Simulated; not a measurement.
### BaSrAl8 (Ba on 50 % of the Sr sites, one arrangement): unfolded bands

The structure is orthorhombic, space group Imma (No. 74). The conventional cell has a = 6.347 Å, b = 11.185 Å, c = 12.693 Å, α = 90.00°, β = 90.00°, γ = 90.00°. Ba has 16 Al at 3.44 to 3.59 Å nearest. Nearest to Sr lie 16 Al at 3.41 to 3.59 Å. Nearest to Al lie 5 Al at 2.62 to 2.70 Å and 3 Sr at 3.41 to 3.43 Å and 1 Ba at 3.44 Å. Nearest to Al lie 5 Al at 2.63 to 2.70 Å and 1 Sr at 3.42 Å and 3 Ba at 3.44 to 3.47 Å. Nearest to Al lie 8 Al at 2.68 to 3.17 Å and 2 Sr at 3.58 Å and 2 Ba at 3.59 Å. Al has 8 Al at 2.68 to 3.17 Å and 2 Ba at 3.58 Å and 2 Sr at 3.59 Å nearest. It derives from SrAl4. Farther neighbours are not listed.

```yaml
method: DFT, PBE, plane-wave PAW, default files, scalar-relativistic
program: unnamed code
settings_of_one_run: cutoff 420 eV, 6×6×6 k-mesh, Fermi-Dirac occupations, smearing width 0.05 eV, photon energies (21.2, 60, 150, 1486.7, 9251.7) eV, gaussian fwhm 0.15 eV, lorentzian fwhm at zero 0.1 eV, lorentzian slope 0.05 eV per eV, sample temperature 77 K, light unpolarised, analyser angle 54.7 deg from the beam (unpolarised) or the polarisation (linear), emission gaussian fwhm 0.2 eV, DOS method Gaussian, spectral half width 0.08 eV, supercell matrix ([1, -1, 0], [2, 1, 2], [0, 1, 2]), paw
cost: 3 runs, 2.3 min in all on 4 threads of Arm Neoverse V2, shared host (the runs of this entry)
notes: The structure was built from a prototype and need not be the compound’s stable phase. The program’s warnings: gradients without spin orbit. At 1486.7 eV the valence spectrum has its highest listed peak within 13 eV at 12.9 eV (Ba 5p), and the deeper Sr 4p line at 17.6 eV is higher still (without the spin–orbit splitting that a measurement shows). The Sr 4d* share drops to 0 % at 60 eV: its radial node makes the dipole matrix element pass through a Cooper minimum near there. Spin–orbit coupling is left out, which matters for the heavy atoms here.
least_gap_of_the_main_run_on_its_meshes_and_path: under 0.05 eV or none
weight_of_the_stored_levels_near_the_edges_6_ev_each_way_at_most_held_by_levels_of_under_half_a_state: 14 %, in 11.0 levels a point
strongest_listed_peak_within_13_ev_of_the_zero_at_1486p7_ev: 12.9 eV binding, mostly Ba 5p
strongest_listed_peak_within_13_ev_of_the_zero_at_21p2_ev: 0.9 eV binding, mostly Sr 4d*
```

In BaSrAl8 (Ba on 50 % of the Sr sites, one arrangement), 75 % of the unfolded weight of the stored levels near the edges (6 eV each way at most) lies in levels of weight 0.8 or more, which follow one band of the small cell, and 14 % in levels under 0.5; close or degenerate levels can share a band's weight without a visible splitting, and the cell has no clear gap on its mesh. At 21.2 eV the valence spectrum has its highest listed peaks within 10.8 eV at 0.9 eV (Sr 4d*), 2.8 eV (mixed, Al 3p leading), 4.1 eV (mixed, Al 3s leading) and 6.2 eV (Al 3s).

[Logs are printed without paths, hosts, clocks, repeated set-up lines and the standing remarks that a program may print on its own settings, such as how far it seeks lower states.]

[Hosts, paths, dates, database ids (printed as entryN), source tags and the programs' standing remarks are cut or masked in the printed files.]

[Maps of the electrostatic potential energy from the program leave out the sawtooth potential of an applied field or a dipole correction, so their vacuum need not be flat; work functions include it.]
